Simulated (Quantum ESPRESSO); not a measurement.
# CrO2: valence-band photoemission, part 15 of 22

Aim: the valence spectrum of CrO2 from He I to hard X-rays, and which orbitals make each feature.

Quantum ESPRESSO 7.5; DFT, LDA, plane waves, ultrasoft GBRV pseudopotentials, scalar-relativistic (the session's first sound run).

So far. Step 9 (With a Hubbard U: bands): Of the bands kept, 3 cross the Fermi level on this path, both spins counted. Step 13 (Antiparallel moments: bands): Of the bands kept, 4 cross the Fermi level on this path, both spins counted.

### 16. Projected DOS and spectra

Level of this step: DFT, LDA+U, plane waves, ultrasoft GBRV pseudopotentials, scalar-relativistic (Quantum ESPRESSO).

projwfc.x splits the states by atom and shell, which the spectra need, since each shell has its own cross section.

Input file projwfc.in:

```
&projwfc
  prefix = 'pes'
  outdir = './tmp'
  filpdos = 'pes'
  ngauss = 0
  degauss = 0.00735
  DeltaE = 0.05
  Emin = -20.09
  Emax = 21.91
/
```

Run with:

```sh
$ OMP_NUM_THREADS=1 mpirun -n 4 projwfc.x -nk 4 -in projwfc.in > projwfc.out
```

Log:

```text
[banner, memory and clock lines left out]
Program PROJWFC v.7.5 starts

          URL

     ./tmp/pes.save/

     IMPORTANT: XC functional enforced from input :
     Exchange-correlation= PZ
                           (   1   1   0   0   0   0   0)
     Any further DFT definition will be discarded
     Please, verify this is what you really want

     G-vector sticks info

     Check: negative core charge=   -0.000010

     negative rho (up, down):  0.000E+00 5.595E-03

     Gaussian broadening (read from input): ngauss,degauss=   0    0.007350

     Calling projwave ....

  Problem Sizes
  natomwfc =           36
  nbnd     =           44
  nkstot   =          210
  npwx     =         1663
  nkb      =           88

     Atomic states used for projection
     (read from pseudopotential files):

     state #   1: atom   1 (Cr ), wfc  1 (l=0 m= 1)
     state #   2: atom   1 (Cr ), wfc  2 (l=1 m= 1)
     state #   3: atom   1 (Cr ), wfc  2 (l=1 m= 2)
     state #   4: atom   1 (Cr ), wfc  2 (l=1 m= 3)
     state #   5: atom   1 (Cr ), wfc  3 (l=0 m= 1)
     state #   6: atom   1 (Cr ), wfc  4 (l=2 m= 1)
     state #   7: atom   1 (Cr ), wfc  4 (l=2 m= 2)
     state #   8: atom   1 (Cr ), wfc  4 (l=2 m= 3)
     state #   9: atom   1 (Cr ), wfc  4 (l=2 m= 4)
     state #  10: atom   1 (Cr ), wfc  4 (l=2 m= 5)
     state #  11: atom   2 (Cr ), wfc  1 (l=0 m= 1)
     state #  12: atom   2 (Cr ), wfc  2 (l=1 m= 1)
     state #  13: atom   2 (Cr ), wfc  2 (l=1 m= 2)
     state #  14: atom   2 (Cr ), wfc  2 (l=1 m= 3)
     state #  15: atom   2 (Cr ), wfc  3 (l=0 m= 1)
     state #  16: atom   2 (Cr ), wfc  4 (l=2 m= 1)
     state #  17: atom   2 (Cr ), wfc  4 (l=2 m= 2)
     state #  18: atom   2 (Cr ), wfc  4 (l=2 m= 3)
     state #  19: atom   2 (Cr ), wfc  4 (l=2 m= 4)
     state #  20: atom   2 (Cr ), wfc  4 (l=2 m= 5)
     state #  21: atom   3 (O  ), wfc  1 (l=0 m= 1)
     state #  22: atom   3 (O  ), wfc  2 (l=1 m= 1)
     state #  23: atom   3 (O  ), wfc  2 (l=1 m= 2)
     state #  24: atom   3 (O  ), wfc  2 (l=1 m= 3)
     state #  25: atom   4 (O  ), wfc  1 (l=0 m= 1)
     state #  26: atom   4 (O  ), wfc  2 (l=1 m= 1)
     state #  27: atom   4 (O  ), wfc  2 (l=1 m= 2)
     state #  28: atom   4 (O  ), wfc  2 (l=1 m= 3)
     state #  29: atom   5 (O  ), wfc  1 (l=0 m= 1)
     state #  30: atom   5 (O  ), wfc  2 (l=1 m= 1)
     state #  31: atom   5 (O  ), wfc  2 (l=1 m= 2)
     state #  32: atom   5 (O  ), wfc  2 (l=1 m= 3)
     state #  33: atom   6 (O  ), wfc  1 (l=0 m= 1)
     state #  34: atom   6 (O  ), wfc  2 (l=1 m= 1)
     state #  35: atom   6 (O  ), wfc  2 (l=1 m= 2)
     state #  36: atom   6 (O  ), wfc  2 (l=1 m= 3)

 k =   0.0000000000  0.0000000000  0.0000000000
==== e(   1) =   -62.69299 eV ====
     psi = 0.494*[#   1]+0.494*[#  11]+0.003*[#   5]+0.003*[#  15]+0.001*[#  21]
          +0.001*[#  25]+0.001*[#  29]+0.001*[#  33]
    |psi|^2 = 1.000
==== e(   2) =   -62.68734 eV ====
     psi = 0.484*[#   1]+0.484*[#  11]+0.004*[#  23]+0.004*[#  24]+0.004*[#  27]
          +0.004*[#  28]+0.004*[#  31]+0.004*[#  32]+0.004*[#  35]+0.004*[#  36]
          +0.002*[#   5]+0.002*[#  15]
    |psi|^2 = 1.000
==== e(   3) =   -34.42219 eV ====
     psi = 0.247*[#   3]+0.247*[#   4]+0.247*[#  13]+0.247*[#  14]+0.002*[#  21]
          +0.002*[#  25]+0.002*[#  29]+0.002*[#  33]
    |psi|^2 = 1.000
==== e(   4) =   -34.42219 eV ====
     psi = 0.247*[#   3]+0.247*[#   4]+0.247*[#  13]+0.247*[#  14]+0.002*[#  21]
          +0.002*[#  25]+0.002*[#  29]+0.002*[#  33]
    |psi|^2 = 1.000
==== e(   5) =   -34.34200 eV ====
     psi = 0.248*[#   3]+0.248*[#   4]+0.248*[#  13]+0.248*[#  14]
    |psi|^2 = 1.000
==== e(   6) =   -34.34200 eV ====
     psi = 0.248*[#   3]+0.248*[#   4]+0.248*[#  13]+0.248*[#  14]
    |psi|^2 = 1.000
==== e(   7) =   -34.17554 eV ====
     psi = 0.496*[#   2]+0.496*[#  12]+0.002*[#  22]+0.002*[#  26]+0.002*[#  30]
          +0.002*[#  34]
    |psi|^2 = 1.000
==== e(   8) =   -34.15957 eV ====
     psi = 0.498*[#   2]+0.498*[#  12]
    |psi|^2 = 1.000
==== e(   9) =    -8.90659 eV ====
     psi = 0.183*[#   5]+0.183*[#  15]+0.155*[#  21]+0.155*[#  25]+0.155*[#  29]
          +0.155*[#  33]+0.006*[#   1]+0.006*[#  11]
    |psi|^2 = 0.998
==== e(  10) =    -6.99329 eV ====
     psi = 0.211*[#  21]+0.211*[#  25]+0.211*[#  29]+0.211*[#  33]+0.033*[#  10]
          +0.033*[#  20]+0.027*[#   6]+0.027*[#  16]+0.015*[#   5]+0.015*[#  15]

    |psi|^2 = 0.999
==== e(  11) =    -6.59041 eV ====
     psi = 0.246*[#  21]+0.246*[#  25]+0.246*[#  29]+0.246*[#  33]+0.002*[#   3]
          +0.002*[#   4]+0.002*[#  13]+0.002*[#  14]
    |psi|^2 = 0.995
==== e(  12) =    -6.59041 eV ====
     psi = 0.246*[#  21]+0.246*[#  25]+0.246*[#  29]+0.246*[#  33]+0.002*[#   3]
          +0.002*[#   4]+0.002*[#  13]+0.002*[#  14]
    |psi|^2 = 0.995
==== e(  13) =     2.16191 eV ====
     psi = 0.096*[#  10]+0.096*[#  20]+0.087*[#   6]+0.087*[#  16]+0.065*[#  23]
          +0.065*[#  24]+0.065*[#  27]+0.065*[#  28]+0.065*[#  31]+0.065*[#  32]
          +0.065*[#  35]+0.065*[#  36]+0.045*[#   5]+0.045*[#  15]+0.006*[#   1]
          +0.006*[#  11]+0.002*[#  21]+0.002*[#  25]+0.002*[#  29]+0.002*[#  33]

    |psi|^2 = 0.999
==== e(  14) =     3.15654 eV ====
     psi = 0.265*[#   6]+0.265*[#  16]+0.056*[#  23]+0.056*[#  24]+0.056*[#  27]
          +0.056*[#  28]+0.056*[#  31]+0.056*[#  32]+0.056*[#  35]+0.056*[#  36]
          +0.009*[#  10]+0.009*[#  20]
    |psi|^2 = 0.999
==== e(  15) =     3.58837 eV ====
     psi = 0.194*[#   9]+0.194*[#  19]+0.076*[#  23]+0.076*[#  24]+0.076*[#  27]
          +0.076*[#  28]+0.076*[#  31]+0.076*[#  32]+0.076*[#  35]+0.076*[#  36]

    |psi|^2 = 0.998
==== e(  16) =     5.07913 eV ====
     psi = 0.128*[#   7]+0.128*[#   8]+0.128*[#  17]+0.128*[#  18]+0.122*[#  22]
          +0.122*[#  26]+0.122*[#  30]+0.122*[#  34]
    |psi|^2 = 0.999
[...]
psi = 0.128*[#   7]+0.128*[#   8]+0.128*[#  17]+0.128*[#  18]+0.122*[#  22]
          +0.122*[#  26]+0.122*[#  30]+0.122*[#  34]
[...]
psi = 0.122*[#  23]+0.122*[#  24]+0.122*[#  27]+0.122*[#  28]+0.122*[#  31]
          +0.122*[#  32]+0.122*[#  35]+0.122*[#  36]+0.002*[#   3]+0.002*[#   4]
          +0.002*[#  13]+0.002*[#  14]
[...]
psi = 0.122*[#  23]+0.122*[#  24]+0.122*[#  27]+0.122*[#  28]+0.122*[#  31]
          +0.122*[#  32]+0.122*[#  35]+0.122*[#  36]+0.002*[#   3]+0.002*[#   4]
          +0.002*[#  13]+0.002*[#  14]
[...]
+0.011*[#  24]+0.011*[#  27]+0.011*[#  28]+0.011*[#  31]+0.011*[#  32]
          +0.011*[#  35]+0.011*[#  36]+0.002*[#   5]+0.002*[#  15]
[...]
+0.004*[#  12]
[...]
+0.013*[#  10]+0.013*[#  20]
[...]
+0.002*[#  29]+0.002*[#  33]+0.001*[#   2]+0.001*[#  12]
[...]
psi = 0.496*[#   9]+0.496*[#  19]
[...]
psi = 0.001*[#   9]+0.001*[#  19]
[...]
psi = 0.002*[#   5]+0.002*[#  15]+0.001*[#  10]+0.001*[#  20]
[...]
k =   0.0000000000  0.0000000000  0.3788995543
[...]
psi = 0.495*[#   2]+0.495*[#  12]+0.001*[#   5]+0.001*[#  15]
[...]
+0.023*[#  10]+0.023*[#  20]+0.001*[#   2]+0.001*[#  12]
[...]
+0.001*[#  35]+0.001*[#  36]+0.001*[#   1]+0.001*[#  11]
[...]
+0.002*[#  29]+0.002*[#  33]+0.001*[#   2]+0.001*[#  12]
[...]
+0.009*[#  29]+0.009*[#  33]+0.001*[#   1]+0.001*[#  11]
[...]
psi = 0.004*[#  22]+0.004*[#  26]+0.004*[#  30]+0.004*[#  34]
[...]
psi = 0.004*[#  22]+0.004*[#  26]+0.004*[#  30]+0.004*[#  34]
[...]
+0.002*[#  35]+0.002*[#  36]+0.001*[#   6]+0.001*[#  16]
[...]
k =   0.0000000000  0.0000000000  0.5051994058
[...]
psi = 0.247*[#   3]+0.247*[#   4]+0.247*[#  13]+0.247*[#  14]
[...]
psi = 0.247*[#   3]+0.247*[#   4]+0.247*[#  13]+0.247*[#  14]
[...]
+0.001*[#  22]+0.001*[#  26]+0.001*[#  30]+0.001*[#  34]
[...]
+0.001*[#  31]+0.001*[#  32]+0.001*[#  35]+0.001*[#  36]
[...]
+0.007*[#  29]+0.007*[#  33]+0.001*[#   1]+0.001*[#  11]
[...]
+0.002*[#   1]+0.002*[#   6]+0.002*[#  11]+0.002*[#  16]
[...]
psi = 0.003*[#  22]+0.003*[#  26]+0.003*[#  30]+0.003*[#  34]
[...]
psi = 0.003*[#  22]+0.003*[#  26]+0.003*[#  30]+0.003*[#  34]
[...]
+0.002*[#  35]+0.002*[#  36]+0.002*[#   6]+0.002*[#  16]
[...]
k =   0.0000000000  0.0000000000  0.6314992572
[...]
+0.001*[#  31]+0.001*[#  32]+0.001*[#  35]+0.001*[#  36]
[...]
k =   0.0000000000  0.0000000000 -0.7577991087
[...]
psi = 0.247*[#   3]+0.247*[#   4]+0.247*[#  13]+0.247*[#  14]
[...]
psi = 0.247*[#   3]+0.247*[#   4]+0.247*[#  13]+0.247*[#  14]
[...]
psi = 0.003*[#  22]+0.003*[#  26]+0.003*[#  30]+0.003*[#  34]
[...]
psi = 0.003*[#  22]+0.003*[#  26]+0.003*[#  30]+0.003*[#  34]
[...]
k =   0.0000000000  0.1250000000  0.0000000000
[...]
psi = 0.248*[#   3]+0.248*[#   4]+0.248*[#  13]+0.248*[#  14]
[...]
psi = 0.248*[#   3]+0.248*[#   4]+0.248*[#  13]+0.248*[#  14]
[...]
psi = 0.498*[#   2]+0.498*[#  12]
[...]
psi = 0.001*[#   9]+0.001*[#  19]
[...]
k =   0.0000000000  0.1250000000  0.1262998514
[...]
psi = 0.248*[#   3]+0.248*[#   4]+0.248*[#  13]+0.248*[#  14]
[...]
psi = 0.248*[#   3]+0.248*[#   4]+0.248*[#  13]+0.248*[#  14]
[...]
psi = 0.498*[#   2]+0.498*[#  12]
[...]
+0.002*[#   7]+0.002*[#   8]+0.002*[#  17]+0.002*[#  18]
[...]
+0.008*[#  10]+0.008*[#  20]+0.002*[#   2]+0.002*[#  12]
[...]
psi = 0.184*[#  10]+0.184*[#  20]+0.
[... cut ...]
si = 0.108*[#  22]+0.108*[#  26]+0.108*[#  30]+0.108*[#  34]+0.057*[#  23]
[...]
+0.004*[#  22]+0.004*[#  26]+0.004*[#  30]+0.004*[#  34]
[...]
+0.004*[#  22]+0.004*[#  26]+0.004*[#  30]+0.004*[#  34]
[...]
+0.004*[#  30]+0.004*[#  34]
[...]
+0.004*[#  30]+0.004*[#  34]
[...]
+0.009*[#  30]+0.009*[#  34]+0.001*[#   6]+0.001*[#  16]
[...]
+0.009*[#  30]+0.009*[#  34]+0.001*[#   6]+0.001*[#  16]
[...]
+0.006*[#  21]+0.006*[#  25]+0.006*[#  29]+0.006*[#  33]
[...]
+0.006*[#  21]+0.006*[#  25]+0.006*[#  29]+0.006*[#  33]
[...]
psi = 0.002*[#   5]+0.002*[#  15]
[...]
psi = 0.002*[#   5]+0.002*[#  15]
[...]
+0.001*[#   1]+0.001*[#  11]
[...]
+0.001*[#   1]+0.001*[#  11]
[...]
psi = 0.010*[#   5]+0.010*[#  15]
[...]
psi = 0.010*[#   5]+0.010*[#  15]
[...]
+0.001*[#   6]+0.001*[#  16]
[...]
+0.001*[#   6]+0.001*[#  16]
[...]
k =  -0.5000000000 -0.5000000000  0.0000000000
[...]
+0.002*[#  34]
[...]
+0.002*[#  34]
[...]
+0.003*[#  36]
[...]
+0.003*[#  36]
[...]
+0.073*[#   8]+0.073*[#  17]+0.073*[#  18]
[...]
+0.073*[#   8]+0.073*[#  17]+0.073*[#  18]
[...]
+0.001*[#  14]
[...]
+0.001*[#  14]
[...]
+0.003*[#  12]
[...]
+0.003*[#  12]
[...]
+0.002*[#  13]+0.002*[#  14]
[...]
+0.002*[#  13]+0.002*[#  14]
[...]
+0.002*[#  26]+0.002*[#  30]+0.002*[#  34]
[...]
+0.002*[#  26]+0.002*[#  30]+0.002*[#  34]
[...]
psi = 0.426*[#   9]+0.426*[#  19]+0.018*[#  23]+0.018*[#  24]+0.018*[#  27]
[...]
psi = 0.233*[#   6]+0.233*[#  16]+0.137*[#  10]+0.137*[#  20]+0.021*[#  21]
[...]
+0.017*[#  32]+0.017*[#  35]+0.017*[#  36]
[...]
psi = 0.233*[#   6]+0.233*[#  16]+0.137*[#  10]+0.137*[#  20]+0.021*[#  21]
          +0.021*[#  25]+0.021*[#  29]+0.021*[#  33]+0.020*[#   5]+0.020*[#  15]
          +0.017*[#  23]+0.017*[#  24]+0.017*[#  27]+0.017*[#  28]+0.017*[#  31]
          +0.017*[#  32]+0.017*[#  35]+0.017*[#  36]
[...]
psi = 0.179*[#   7]+0.179*[#   8]+0.179*[#  17]+0.179*[#  18]+0.070*[#  22]
          +0.070*[#  26]+0.070*[#  30]+0.070*[#  34]
[...]
psi = 0.179*[#   7]+0.179*[#   8]+0.179*[#  17]+0.179*[#  18]+0.070*[#  22]
          +0.070*[#  26]+0.070*[#  30]+0.070*[#  34]
[...]
|psi|^2 = 0.008
==== e(  36) =    21.28862 eV ====

    |psi|^2 = 0.008
==== e(  37) =    23.03910 eV ====
     psi = 0.324*[#   5]+0.324*[#  15]+0.027*[#  21]+0.027*[#  25]+0.027*[#  29]
          +0.027*[#  33]+0.016*[#  23]+0.016*[#  24]+0.016*[#  27]+0.016*[#  28]
          +0.016*[#  31]+0.016*[#  32]+0.016*[#  35]+0.016*[#  36]+0.011*[#  10]
          +0.011*[#  20]+0.003*[#   6]+0.003*[#  16]+0.002*[#   1]+0.002*[#  11]

    |psi|^2 = 0.913
==== e(  38) =    23.03910 eV ====
     psi = 0.324*[#   5]+0.324*[#  15]+0.027*[#  21]+0.027*[#  25]+0.027*[#  29]
          +0.027*[#  33]+0.016*[#  23]+0.016*[#  24]+0.016*[#  27]+0.016*[#  28]
          +0.016*[#  31]+0.016*[#  32]+0.016*[#  35]+0.016*[#  36]+0.011*[#  10]
          +0.011*[#  20]+0.003*[#   6]+0.003*[#  16]+0.002*[#   1]+0.002*[#  11]

    |psi|^2 = 0.913
==== e(  39) =    24.81843 eV ====

    |psi|^2 = 0.001
==== e(  40) =    24.81843 eV ====

    |psi|^2 = 0.001
==== e(  41) =    28.02807 eV ====

    |psi|^2 = 0.004
==== e(  42) =    28.02807 eV ====

    |psi|^2 = 0.004
==== e(  43) =    30.19187 eV ====
     psi = 0.024*[#   5]+0.024*[#  15]+0.005*[#   6]+0.005*[#  16]+0.002*[#  21]
          +0.002*[#  25]+0.002*[#  29]+0.002*[#  33]+0.001*[#  10]+0.001*[#
```

Run time: 3 s. Hardware: 4 MPI ranks of Arm Neoverse V1, shared host; 13 s of CPU time.

This step gave:

```yaml
share_of_occupied_states_in_no_projected_shell: 0.0044 of the occupied states in the window
dos_at_the_fermi_level: 1.072 states/eV/cell
```

The DOS has structure finer than the step of the table below, so its rows give means over 1 eV, whole bins alone (the curve runs from -20.7 to 12.0 eV). Peaks (eV: height): total -17.0: 10.5, -16.7: 7.86, -3.5: 7.41, 4.7: 6.71; O 2p -5.0: 3.98, -3.5: 5.01, -2.0: 4.13, -1.5: 4.06; Cr 3d -3.4: 2.22, 0.6: 1.34, 4.7: 5.53, 6.1: 1.97; Cr 4s -17.7: 0.433, 10.3: 0.404, 11.0: 0.484, 11.7: 0.532; Cr 4p* 11.8: 2.00.

* holds the states left over by the projection beside any projected weight of its own. The DOS by E, zero at the Fermi level; means over each step; values in states/eV/cell:

```csv
E (eV),total,O 2p,Cr 3d,Cr 4s,Cr 4p*,O 2s
-20,0,0,0,0,0,0
-19,0.228,0.00122,6.2e-4,0.0724,6.0e-4,0.153
-18,1.78,0.0185,0.0323,0.343,0.00964,1.37
-17,5.89,0.0357,0.289,0.142,0.0371,5.37
-16,0.109,4.5e-4,0.00433,1.0e-4,6.9e-4,0.103
-15,0,0,0,0,0,0
-14,0,0,0,0,0,0
-13,0,0,0,0,0,0
-12,0,0,0,0,0,0
-11,0,0,0,0,0,0
-10,0,0,0,0,0,0
-9,0,0,0,0,0,0
-8,0.0229,0.0120,0.00857,0.00196,6.6e-5,3.3e-4
-7,1.13,0.589,0.482,0.0403,0.00684,0.0107
-6,2.76,1.80,0.801,0.120,0.0203,0.0191
-5,4.49,3.18,1.14,0.100,0.0345,0.0315
-4,5.15,3.45,1.55,0.0765,0.0402,0.0434
-3,5.44,3.69,1.62,0.0373,0.0598,0.0343
-2,4.99,3.46,1.42,0.0359,0.0451,0.0235
-1,3.35,2.68,0.614,0.0108,0.0287,0.0197
0,1.56,1.07,0.468,0.00244,0.00910,0.00458
1,1.10,0.604,0.490,9.4e-4,0.00610,0.00144
2,0.273,0.0302,0.210,9.0e-4,0.00222,0.0291
3,1.83,0.316,1.39,0.00761,0.0220,0.0951
4,5.34,0.857,4.34,0.0184,0.0631,0.0665
5,3.68,0.635,2.92,0.00953,0.0313,0.0831
6,2.16,0.487,1.58,0.0135,0.0224,0.0598
7,0.706,0.210,0.482,0.00198,0.00607,0.00591
8,0.0486,0.00330,0.00521,0.0243,0.00326,0.0126
9,0.192,0.0121,0.00325,0.108,0.0246,0.0447
10,0.464,0.0393,0.00756,0.237,0.112,0.0681
11,1.06,0.0653,0.0109,0.360,0.559,0.0630
```

Maxima picked by a test of local sharpness, so broad peaks and shoulders can be missing; peaks within 0.45 eV of a curve's cut are left out. Valence peaks, by row:

```csv
photon energy (eV),binding energy (eV),height (% of the maximum within 13 eV),main shell,its share (%)
21.2,5.049,73.83,O 2p,86.94
21.2,3.499,100,O 2p,83.78
21.2,1.999,82.74,O 2p,83.98
21.2,1.599,78.82,O 2p,88.71
21.2,0.8489,54.34,O 2p,89.95
100,16.95,68.58,O 2s,92.65
100,6.399,35.06,O 2p,49.77
100,4.999,69.96,O 2p,65.08
100,3.499,100,O 2p,59.93
100,1.999,82.15,O 2p,60.51
100,0.8489,48.5,O 2p,72.1
1487,16.95,966.8,O 2s,98.75
1487,6.449,38.97,Cr 3d,56.34
1487,4.949,68.36,Cr 3d,44.91
1487,3.499,100,Cr 3d,49.35
1487,1.999,76.74,Cr 3d,52.59
1487,0.8489,41.9,O 2p,46.58
9252,16.95,2687,O 2s,98.04
9252,5.599,100,Cr 4s,68.48
9252,3.599,89.34,O 2s,40.08
9252,2.049,52.92,Cr 4s,34
```

Spectra as before, but with a recipe of its own (widths, and in some runs the light), which changes peak heights and what is resolved: Gaussian 0.2 eV, Lorentzian 0.1 eV plus 0.03 times the binding energy, linear light, analyser at 0°, Fermi edge at 300 K; some photon energies differ too.

Side by side:

```csv
quantity,this run,base run,difference
DOS at the Fermi level (states/eV/cell),1.0722,1.786,-0.714
```

(Part 15 of 22 ends here.)

[Logs are printed without paths, hosts, clocks, repeated set-up lines and the standing remarks that a program may print on its own settings, such as how far it seeks lower states.]

[Hosts, paths, dates, database ids (printed as entryN), source tags and the programs' standing remarks are cut or masked in the printed files.]

[Maps of the electrostatic potential energy from the unnamed code leave out the sawtooth potential of an applied field or a dipole correction, so their vacuum need not be flat; work functions include it.]

[Peak lists hold at most the 14 tallest peaks of each spectrum; further lines can be left out.]
